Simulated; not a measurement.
# Calculated records

### A hypothetical structure for LaBe4Si

The structure is orthorhombic, space group Cmmm (No. 65). Conventional cell: a = 4.825 Å, b = 9.100 Å, c = 3.733 Å, α = 90.00°, β = 90.00°, γ = 90.00°. Nearest to La lie 6 Be at 2.80 to 2.98 Å and 4 Si at 3.05 Å. Nearest to Si lie 8 Be at 2.56 to 2.58 Å and 4 La at 3.05 Å. Nearest to Be lie 6 Be at 2.28 to 2.41 Å and 2 Si at 2.58 Å. Nearest to Be lie 6 Be at 2.28 to 2.63 Å and 2 Si at 2.56 Å and 3 La at 2.80 to 2.98 Å. Farther neighbours are not listed.

```
method               : DFT, PBE, plane-wave PAW, files of the set soft_1, scalar-relativistic, no spin, cell and ions relaxed at zero pressure; PAW set soft_1 (and 1 further level or step)
program              : unnamed code
settings of one run  : cutoff 420 eV, 6×6×7 k-mesh, Fermi-Dirac occupations, smearing width 0.05 eV, PAW set soft 1
cost                 : 2 runs, 14 s in all on 4 threads of Arm Neoverse V2, shared host (the runs of this entry)
notes                : Bands cross the Fermi level, so it is a metal or semimetal at this level. The electron count is odd, which forces that without spin polarisation or a larger cell. Spin-orbit coupling is left out, which can matter for elements this heavy.
space group, relaxed : Cmmm
conventional cell    : a = 4.825, b = 9.100, c = 3.733 Å; α = 90.0°, β = 90.0°, γ = 90.0°
volume per atom      : 13.66 Å³ (guess 13.92)
```

LaBe4Si relaxes to Cmmm with a = 4.825, b = 9.100 and c = 3.733 Å. The guessed volume was 2 % too large.

[Logs are printed without paths, hosts, clocks, repeated set-up lines and the standing remarks that a program may print on its own settings, such as how far it seeks lower states.]

[Hosts, paths, dates, database ids (printed as entryN), source tags and the programs' standing remarks are cut or masked in the printed files.]
